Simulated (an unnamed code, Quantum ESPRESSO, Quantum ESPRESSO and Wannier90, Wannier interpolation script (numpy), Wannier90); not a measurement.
## 1T CrTe2 monolayer: intrinsic Hall effects

How large a transverse current does the Berry curvature of 1T CrTe2 monolayer drive, and how does it follow the filling?

Method: PBE, plane waves, spinors with spin–orbit coupling; Wannier interpolation, in Quantum ESPRESSO and Wannier90.

## Step 1: Starting point

The cell holds 3 atoms: 1 Cr and 2 Te. Its edges and angles: a = 3.800 Å, b = 3.800 Å, c = 16.200 Å, α = 90.0°, β = 90.0°, γ = 120.0°. own sheet built from covalent radii, 13 A of vacuum; start for a relaxation. Vacuum lies along c.

 

## Step 2: Coarse relaxation

The built sheet is only a guess, so atoms and in-plane cell are relaxed first, cheaply: no spin–orbit coupling and a coarse mesh. The height of the cell is held.

input.yaml

```yaml
crystal:
  lattice:
    - [3.80044, 0.0, 0.0]
    - [-1.90022, 3.291278, 0.0]
    - [0.0, 0.0, 16.2]
  atoms:
    - { symbol: Cr, position: [0.0, 0.0, 0.5], spin: 3.0 }
    - { symbol: Te, position: [0.33333333, 0.66666667, 0.59866131] }
    - { symbol: Te, position: [0.66666667, 0.33333333, 0.40133869] }
magnetization:
  spin_polarized: true
kpoints:
  mp_grid: { grid: [5, 5, 1] }
scf:
  occupations: { method: fermi_dirac, width: 0.05 }
  max_iter: 100
hamiltonian:
  xc: pbe
relax:
  adjacent_minimum: "off"
  f_tol: 0.05
  max_steps: 40
  cell: { fix: [c, alpha, beta] }
```

Launch:

```bash
$ dft run input.yaml --threads 4 --pin off --max-ram 10240MiB --backend cpu --events-out ev --progress --plain --runs-dir out
```

Numbers of over 12 decimals in the logs are rounded to 6 here.

What it wrote:

```text
Engine: dft, aarch64-unknown-linux-gnu
Pseudopotentials: kind: paw
Pseudopotential: Cr, paw, valence charge 14, recommended cutoff 420 eV (normal), Cr.paw
Pseudopotential: Te, paw, valence charge 16, recommended cutoff 420 eV (normal), Te.paw
Functional definition: PBE
  parameter kappa = 0.804
  parameter beta = 0.066725
[...]
F+E_penalty+E_count = -17338.12863885 eV   max|allowed force component| = 4.591e-5 eV/Å   (the final SCF, on the basis selected at the relaxed cell)
  cell:  # Å, volume = 193.7532 Å³
    - [3.716221, 0.0, 0]
    - [-1.858111, 3.218342, 0]
    - [0, 0, 16.2]
  atoms:
    - { symbol: Cr, position: [0, 0, 0.5] }
    - { symbol: Te, position: [0.333333, 0.666667, 0.601965] }
    - { symbol: Te, position: [0.666667, 0.333333, 0.398035] }
[key lines of the parts left out:]
SCF converged after 8 iterations
Magnetization: 2.6023 μB (24.3012 up, 21.6988 down)
Free energy (F): -17338.128639 eV
Fermi energy:    1.031823 eV
P = ⅓ Tr σ = -0.0020 GPa (-0.020 kbar)
```

Elapsed: 6.5 s, on 4 threads of Arm Neoverse V1, shared host; peak memory 0.53 GiB; 23 s of CPU time.

The steps of the relaxation:

| step | energy less that of the first step (eV) | largest force component (eV/Å) | pressure (GPa) | volume (Å³) |
| --- | --- | --- | --- | --- |
| 1 | 0.0000 | 0.0559 | -0.38 | 202.63 |
| 2 | -0.0209 | 0.0915 | -0.20 | 194.00 |
| 3 | -0.0219 | 0.0419 | 0.10 | 193.39 |
| 4 | -0.0222 | 0.0001 | 0.00 | 193.75 |
| 5* | -0.0215 | 0.0000 | 0.00 | 193.75 |

Relaxation steps marked * repeat the geometry before them on a plane-wave basis chosen anew for their cell, so energy and pressure can jump there.

Forces are held to the 12 operations that the run works with; a distortion that breaks them can't arise in this run.

| cell as run | before | after | change |
| --- | --- | --- | --- |
| a (Å) | 3.800 | 3.716 | -2.2 % |
| b (Å) | 3.800 | 3.716 | -2.2 % |

The atoms that moved most (Å, along periodic axes as changes of fractional coordinates times the final cell, across vacuum about the mean position):

| atom | dx | dy | dz | length |
| --- | --- | --- | --- | --- |
| Te3 | 0.000 | 0.000 | -0.054 | 0.054 |
| Te2 | 0.000 | 0.000 | 0.054 | 0.054 |

Final coordinates:

```cif
data_structure
_symmetry_space_group_name_H-M 'P 1'
_symmetry_Int_Tables_number 1
_cell_length_a 3.7162
_cell_length_b 3.7162
_cell_length_c 16.2000
_cell_angle_alpha 90.000
_cell_angle_beta 90.000
_cell_angle_gamma 120.000
_cell_volume 193.75
loop_
_atom_site_label
_atom_site_type_symbol
_atom_site_fract_x
_atom_site_fract_y
_atom_site_fract_z
_atom_site_occupancy
Cr1 Cr 0.00000 0.00000 0.50000 1
Te2 Te 0.33333 0.66667 0.60197 1
Te3 Te 0.66667 0.33333 0.39803 1
```

## Step 3: Relaxation

A finer mesh and a tighter force limit carry the relaxation on; a new start also renews the basis for the changed cell.

input.yaml, the sections that differ from step 2:

```yaml
crystal:
  lattice:
    - [3.7162214472, 0.0, 0.0]
    - [-1.8581107236, 3.2183421794, 0.0]
    - [0.0, 0.0, 16.2]
  atoms:
    - { symbol: Cr, position: [0.0, 0.0, 0.5], spin: 3.0 }
    - { symbol: Te, position: [0.3333333333, 0.6666666667, 0.6019652137] }
    - { symbol: Te, position: [0.6666666667, 0.3333333333, 0.3980347863] }
kpoints:
  mp_grid: { grid: [7, 7, 1] }
relax:
  adjacent_minimum: "off"
  f_tol: 0.01
  max_steps: 60
  cell: { fix: [c, alpha, beta] }
# magnetization, scf, hamiltonian: as in step 2
```

What it wrote:

```text
[...]
Crystal: 3 atoms, lattice volume = 193.753 Å³
Basis set: ecut = 420 eV, 3799 PW (Γ), exchange–correlation on 50×50×240 points (8 copies of the dense FFT grid, shifted against one another)
Bands: 30, of which v1, the nominal top of the filled ones, is band 23 counted from 1 (22 counted from 0)
Symmetry: 12 space group operations
[...]
P = ⅓ Tr σ = -0.0040 GPa (-0.040 kbar)
--- Relaxed structure (3 steps of the walk, 2 accepted, 1 SCFs on fresh bases) ---
[...]
cell:  # Å, volume = 193.3274 Å³
    - [3.712136, 0.0, 0]
    - [-1.856068, 3.214804, 0]
    - [0, 0, 16.2]
  atoms:
    - { symbol: Cr, position: [0, 0.0, 0.500000] }
    - { symbol: Te, position: [0.333333, 0.666667, 0.601559] }
    - { symbol: Te, position: [0.666667, 0.333333, 0.398441] }
[key lines of the parts left out:]
SCF converged after 6 iterations
Magnetization: 2.3299 μB (24.1649 up, 21.8351 down)
Free energy (F): -17338.143248 eV
Fermi energy:    0.958586 eV
```

Elapsed: 7.3 s, on 4 threads; peak memory 0.55 GiB.

The steps of the relaxation:

| step | energy less that of the first step (eV) | largest force component (eV/Å) | pressure (GPa) | volume (Å³) |
| --- | --- | --- | --- | --- |
| 1 | 0.0000 | 0.0633 | -0.15 | 193.75 |
| 2 | 0.0002 | 0.0811 | 0.14 | 193.48 |
| 3 | -0.0006 | 0.0007 | 0.00 | 193.33 |
| 4* | -0.0006 | 0.0007 | 0.00 | 193.33 |

Relaxation steps marked * repeat the geometry before them on a plane-wave basis chosen anew for their cell, so energy and pressure can jump there. Relaxation step 2 was tried and not accepted.

Forces are held to the 12 operations that the run works with; a distortion that breaks them can't arise in this run.

| cell as run | before | after | change |
| --- | --- | --- | --- |
| a (Å) | 3.716 | 3.712 | -0.1 % |
| b (Å) | 3.716 | 3.712 | -0.1 % |

The relaxed structure:

```xyz
3
Lattice="3.7121 0.0000 0.0000 -1.8561 3.2148 0.0000 0.0000 0.0000 16.2000" Properties=species:S:1:pos:R:3
Cr    0.0000    0.0000    8.1000
Te    0.0000    2.1432    9.7453
Te    1.8561    1.0716    6.4547
```

The net moment goes from 2.60 to 2.33 μB between the two meshes, so the state isn't converged in the mesh.

The relaxations use PAW potentials, the runs below norm-conserving ones.

## Step 4: Self-consistent run

Anomalous and spin Hall currents need spin–orbit coupling here, so the states are spinors from the start. The run fixes the density and the energy scale for the windows of the Wannier step. With the coupling on, the direction of the moments lowers the symmetry and decides which components may be finite.

Starting order: parallel moments, majority spin along (0.00, 0.00, 1.00).

scf.in

```
&control
  calculation = 'scf', prefix = 'w', outdir = './tmp', pseudo_dir = './pseudo'
/
&system
  ibrav = 0, nat = 3, ntyp = 2
  ecutwfc = 80
  occupations = 'smearing', smearing = 'fd', degauss = 0.003675
  nbnd = 59
  noncolin = .true., lspinorb = .true.
  starting_magnetization(1) = 0.321, angle1(1) = 0.0000, angle2(1) = 0.0000
/
&electrons
  conv_thr = 1e-09, mixing_beta = 0.7, mixing_mode = 'plain', electron_maxstep = 100
/
CELL_PARAMETERS angstrom
 3.71213624 0.00000000 -0.00000000
 -1.85606812 3.21480429 -0.00000000
 -0.00000000 -0.00000000 16.20000000
ATOMIC_SPECIES
 Cr 1.0 Cr.upf
 Te 1.0 Te.upf
ATOMIC_POSITIONS crystal
 Cr 0.00000000 0.00000000 0.50000000
 Te 0.33333333 0.66666667 0.60155876
 Te 0.66666667 0.33333333 0.39844124
K_POINTS automatic
 9 9 1 0 0 0
```

Launch:

```bash
$ OMP_NUM_THREADS=1 mpirun -n 4 pw.x -nk 4 -in scf.in > scf.out
```

What it wrote:

```text
[excerpt: banner, timings and solver notes left out]
Program PWSCF v.7.5 starts
     bravais-lattice index     =            0
     lattice parameter (alat)  =       7.0149  a.u.
     unit-cell volume          =    1304.6381 (a.u.)^3
     number of atoms/cell      =            3
     number of atomic types    =            2
     number of electrons       =        46.00
     number of Kohn-Sham states=           59
     kinetic-energy cutoff     =      80.0000  Ry
     charge density cutoff     =     320.0000  Ry
     scf convergence threshold =      1.0E-09
     mixing beta               =       0.7000
     number of iterations used =            8  plain     mixing
     Exchange-correlation= PBE
                           (   1   4   3   4   0   0   0)
     Noncollinear calculation with spin-orbit
     celldm(1)=   7.014921  celldm(2)=   0.000000  celldm(3)=   0.000000
     celldm(4)=   0.000000  celldm(5)=   0.000000  celldm(6)=   0.000000
     crystal axes: (cart. coord. in units of alat)
               a(1) = (   1.000000   0.000000  -0.000000 )
               a(2) = (  -0.500000   0.866025  -0.000000 )
               a(3) = (  -0.000000  -0.000000   4.364064 )
     reciprocal axes: (cart. coord. in units 2 pi/alat)
               b(1) = (  1.000000  0.577350  0.000000 )
               b(2) = (  0.000000  1.154701  0.000000 )
               b(3) = (  0.000000  0.000000  0.229144 )
     PseudoPot. # 1 for Cr read from file:
     ./pseudo/Cr.upf
     Pseudo is Norm-conserving + core correction, Zval = 14.0
     Generated using ONCVPSP code by D. R. Hamann
     PseudoPot. # 2 for Te read from file:
     ./pseudo/Te.upf
     Pseudo is Norm-conserving + core correction, Zval = 16.0
     Generated using ONCVPSP code by D. R. Hamann
     atomic species   valence    mass     pseudopotential
     Cr               14.00     1.00000     Cr( 1.00)
     Te               16.00     1.00000     Te( 1.00)
     12 Sym. Ops., with inversion, found
   Cartesian axes
     site n.     atom                  positions (alat units)
         1        Cr     tau(   1) = (   0.0000000   0.0000000   2.1820320  )
         2        Te     tau(   2) = (  -0.0000000   0.5773503   2.6252409  )
         3        Te     tau(   3) = (   0.5000000   0.2886751   1.7388231  )
     number of k points=    12  Fermi-Dirac smearing, width (Ry)=  0.0037
                       cart. coord. in units 2pi/alat
        k(    1) = (   0.0000000   0.0000000   0.0000000), wk =   0.0123457
[... cut ...]
     3.1327   3.2243   3.3814   3.4386   3.9230   4.5143   6.6606   6.7935
     6.9650   7.1000   7.5870
          k = 0.2222 0.5132 0.0000 ( 15808 PWs)   bands (ev):
   -71.2562 -68.2673 -43.0946 -42.7518 -42.3451 -39.9041 -39.6006 -39.3050
   -36.0740 -36.0729 -36.0491 -36.0484 -36.0060 -36.0049 -35.9993 -35.9988
   -34.6282 -34.6273 -34.5880 -34.5874 -34.5709 -34.5699 -34.5512 -34.5506
   -34.5344 -34.5342 -34.5266 -34.5263  -9.1708  -9.0385  -9.0018  -8.8654
    -3.3397  -3.1045  -2.7247  -2.6149  -1.9221  -1.6097  -1.3519  -1.1127
    -0.9287  -0.6536  -0.5342  -0.2157   0.4081   0.6125   0.8648   2.3671
     3.0709   3.1456   3.5095   3.5980   3.8753   4.3917   6.1393   6.6083
     7.0141   7.2764   7.8425
          k = 0.3333 0.5774 0.0000 ( 15786 PWs)   bands (ev):
   -71.2562 -68.2672 -43.0950 -42.7518 -42.3455 -39.9046 -39.6007 -39.3055
   -36.0737 -36.0728 -36.0487 -36.0483 -36.0056 -36.0052 -35.9991 -35.9989
   -34.6277 -34.6270 -34.5874 -34.5872 -34.5705 -34.5705 -34.5510 -34.5509
   -34.5341 -34.5341 -34.5264 -34.5262  -8.9799  -8.9763  -8.8414  -8.8377
    -3.0572  -2.8022  -2.7899  -2.5981  -2.4836  -2.2289  -1.5523  -1.5401
    -0.8496  -0.7971  -0.3936  -0.3272   0.2944   0.7324   0.7989   2.6148
     2.6822   3.3777   3.5478   3.6121   3.9394   3.9665   6.0030   6.5107
     7.5268   7.5282   7.8645
     the Fermi energy is     1.1243 ev
!    total energy              =    -597.26991828 Ry
     estimated scf accuracy    <          2.1E-10 Ry
     smearing contrib. (-TS)   =      -0.00110061 Ry
     internal energy E=F+TS    =    -597.26881766 Ry
     The total energy is F=E-TS. E is the sum of the following terms:
     one-electron contribution =   -1766.15644119 Ry
     hartree contribution      =     884.74340865 Ry
     xc contribution           =    -124.93562770 Ry
     ewald contribution        =     409.07984258 Ry
     total magnetization       =    -0.00    -0.00     2.56 Bohr mag/cell
     absolute magnetization    =     3.52 Bohr mag/cell
     convergence has been achieved in  12 iterations
     XML data file, charge density, pseudopotentials, collected wavefunctions
     Called by init_run:
     Called by electrons:
     Called by c_bands:
     Called by *egterg:
     Called by h_psi:
     General routines
     Parallel routines
=------------------------------------------------------------------------------=
   JOB DONE.
=------------------------------------------------------------------------------=
=------------------------------------------------------------------------------=
   JOB DONE.
=------------------------------------------------------------------------------=
```

Hardware: 4 MPI ranks.

This step gave:

| Property | Result |
| --- | --- |
| Fermi energy | 1.124 eV |
| magnetization | 0, 0, 2.56 μB |
| absolute magnetization | 3.52 μB |

Spin moment in the sphere by atom:

| atom | x (μB) | y (μB) | z (μB) | size |
| --- | --- | --- | --- | --- |
| Cr1 | 0.00 | 0.00 | 2.79 | 2.79 |
| Te2 | 0.00 | 0.00 | -0.14 | 0.14 |
| Te3 | 0.00 | 0.00 | -0.14 | 0.14 |

The run ends ferromagnetic, in the typed pattern.

## Step 5: Reference path

A path that lies mostly off the mesh serves as the test of the interpolation.

bands.in

```
&control
  calculation = 'bands', prefix = 'w', outdir = './tmp', pseudo_dir = './pseudo', verbosity = 'low'
/
&system
  ibrav = 0, nat = 3, ntyp = 2
  ecutwfc = 80
  occupations = 'smearing', smearing = 'fd', degauss = 0.003675
  nbnd = 59
  noncolin = .true., lspinorb = .true.
  starting_magnetization(1) = 0.321, angle1(1) = 0.0000, angle2(1) = 0.0000
/
&electrons
  conv_thr = 1e-09, mixing_beta = 0.7, mixing_mode = 'plain', electron_maxstep = 100, diago_full_acc = .true.
/
CELL_PARAMETERS angstrom
 3.71213624 0.00000000 -0.00000000
 -1.85606812 3.21480429 -0.00000000
 -0.00000000 -0.00000000 16.20000000
ATOMIC_SPECIES
 Cr 1.0 Cr.upf
 Te 1.0 Te.upf
ATOMIC_POSITIONS crystal
 Cr 0.00000000 0.00000000 0.50000000
 Te 0.33333333 0.66666667 0.60155876
 Te 0.66666667 0.33333333 0.39844124
K_POINTS crystal_b
4
 0.00000000 0.00000000 0.00000000 10
 0.50000000 -0.00000000 -0.00000000 10
 0.33333333 0.33333333 -0.00000000 10
 0.00000000 0.00000000 0.00000000 10
```

Launch:

```bash
$ OMP_NUM_THREADS=1 mpirun -n 4 pw.x -nk 4 -in bands.in > bands.out
```

What it wrote:

```text
[excerpt: banner, timings and solver notes left out]
[banner, memory and clock lines left out]
     bravais-lattice index     =            0
     lattice parameter (alat)  =       7.0149  a.u.
     unit-cell volume          =    1304.6381 (a.u.)^3
     number of atoms/cell      =            3
     number of atomic types    =            2
     number of electrons       =        46.00
     number of Kohn-Sham states=           59
     kinetic-energy cutoff     =      80.0000  Ry
     charge density cutoff     =     320.0000  Ry
     Exchange-correlation= PBE
[...]
-36.0787 -36.0758 -36.0537 -36.0514 -36.0087 -36.0051 -36.0018 -35.9988
   -34.6348 -34.6328 -34.5944 -34.5930 -34.5722 -34.5677 -34.5521 -34.5481
   -34.5389 -34.5361 -34.5313 -34.5284 -11.0010 -10.9432 -10.0289  -9.8761
    -3.1938  -2.9016  -1.0519  -0.9283  -0.0740  -0.0688  -0.0255  -0.0028
     0.0241   0.2635   0.3052   2.1399   2.3003   2.7686   2.7717   2.8353
     2.8980   2.9957   3.8713   4.4449   4.7686   5.1882   5.3815   5.4924
     6.0873   6.1138   6.9578
     XML data file, pseudopotentials, collected wavefunctions
```

## Step 6: Non-self-consistent run

This interface needs every point of a uniform mesh, without symmetry, and many empty states for the outer window.

nscf.in

```
&control
  calculation = 'nscf', prefix = 'w', outdir = './tmp', pseudo_dir = './pseudo', verbosity = 'low'
/
&system
  ibrav = 0, nat = 3, ntyp = 2
  ecutwfc = 80
  occupations = 'smearing', smearing = 'fd', degauss = 0.003675
  nbnd = 122
  noncolin = .true., lspinorb = .true.
  starting_magnetization(1) = 0.321, angle1(1) = 0.0000, angle2(1) = 0.0000
  nosym = .true., noinv = .true.
/
&electrons
  conv_thr = 1e-09, mixing_beta = 0.7, mixing_mode = 'plain', electron_maxstep = 100, diago_full_acc = .true.
/
CELL_PARAMETERS angstrom
 3.71213624 0.00000000 -0.00000000
 -1.85606812 3.21480429 -0.00000000
 -0.00000000 -0.00000000 16.20000000
ATOMIC_SPECIES
 Cr 1.0 Cr.upf
 Te 1.0 Te.upf
ATOMIC_POSITIONS crystal
 Cr 0.00000000 0.00000000 0.50000000
 Te 0.33333333 0.66666667 0.60155876
 Te 0.66666667 0.33333333 0.39844124
K_POINTS crystal
16
 0.0000000000 0.0000000000 0.0000000000 0.06250000
 0.0000000000 0.2500000000 0.0000000000 0.06250000
 0.0000000000 0.5000000000 0.0000000000 0.06250000
 ... (the rest of the uniform mesh)
```

Launch:

```bash
$ OMP_NUM_THREADS=1 mpirun -n 4 pw.x -nk 4 -in nscf.in > nscf.out
```

What it wrote:

```text
[excerpt: banner, timings and solver notes left out]
[banner, memory and clock lines left out]
     bravais-lattice index     =            0
     lattice parameter (alat)  =       7.0149  a.u.
     unit-cell volume          =    1304.6381 (a.u.)^3
     number of atoms/cell      =            3
     number of atomic types    =            2
     number of electrons       =        46.00
     number of Kohn-Sham states=          122
     kinetic-energy cutoff     =      80.0000  Ry
     charge density cutoff     =     320.0000  Ry
[...]
13.4032  13.4451  13.6897  13.8220  15.8000  15.8334  16.0949  16.2391
    16.4489  16.4896  16.6953  16.7481  17.1222  17.1531  17.2691  17.3071
    17.6937  17.7286  17.7424  17.8257  18.0714  18.1271  18.1739  18.3774
    19.6028  19.6547  19.8960  19.9357  20.0390  20.0722  20.2637  20.3637
    21.0663  21.0804
     the Fermi energy is     1.0982 ev
     (compare with:     1.1243 eV, computed in scf)
     XML data file, pseudopotentials, collected wavefunctions
```

## Step 7: The interface to Wannier90

Overlaps between neighbouring points give spreads and the position operator; the spin matrices serve the spin current.

pw2wan.in

```
&inputpp
  outdir = './tmp', prefix = 'w', seedname = 'w'
  write_mmn = .true., write_amn = .true., write_spn = .true., spn_formatted = .true.
/
```

Launch:

```bash
$ OMP_NUM_THREADS=1 mpirun -n 4 pw2wannier90.x -in pw2wan.in > pw2wannier90.out
```

What it wrote:

```text
[excerpt: banner, timings and solver notes left out]
[banner, memory and clock lines left out]
     Reading nscf_save data
     ./tmp/w.save/
     IMPORTANT: XC functional enforced from input :
     Exchange-correlation= PBE
                           (   1   4   3   4   0   0   0)
     Any further DFT definition will be discarded
     Please, verify this is what you really want
     Reading collected, re-writing distributed wavefunctions
      Spin CASE ( non-collinear )
  Wannier mode is: standalone
  -----------------
  *** Reading nnkp
  -----------------
[...]
0.000000    0.000000    2.182032  2  1  1    1.000000
[... cut ...]
  *** Compute  A projections
  Number of local k points =       16
  AMN calculated
  ---------------
  *** Compute  M
  ---------------
  Number of local k points =       16
  MMN calculated
  ------------------
  *** Compute  Spin
  ------------------
  Number of local k points =       16
  SPIN calculated
  *** Orbital terms are not computed
  *** SHC terms are not computed
  ----------------
  *** Write bands
  ----------------
  *** Plot info is not printed
  *** Parity info is not printed
  ------------
  *** Stop pp
  ------------
     Internal routines:
     Internal routines:
```

Hardware: 4 MPI ranks.

(Part 1 of 3 ends here.)

[Logs and program files are shortened in this print: banners, set-up blocks, solver, clock and traceback lines can be left out without a mark of their own.]

[Logs are printed without paths, hosts, clocks, repeated set-up lines and the standing remarks that a program may print on its own settings, such as how far it seeks lower states.]

[Hosts, paths, dates, database ids (printed as entryN), source tags and the programs' standing remarks are cut or masked in the printed files.]

[Where a cell is said to come from a database of computed structures, the database is the Materials Project.]

[Lattice constants of own cells that a recipe calls measured were typed without a cited source.]
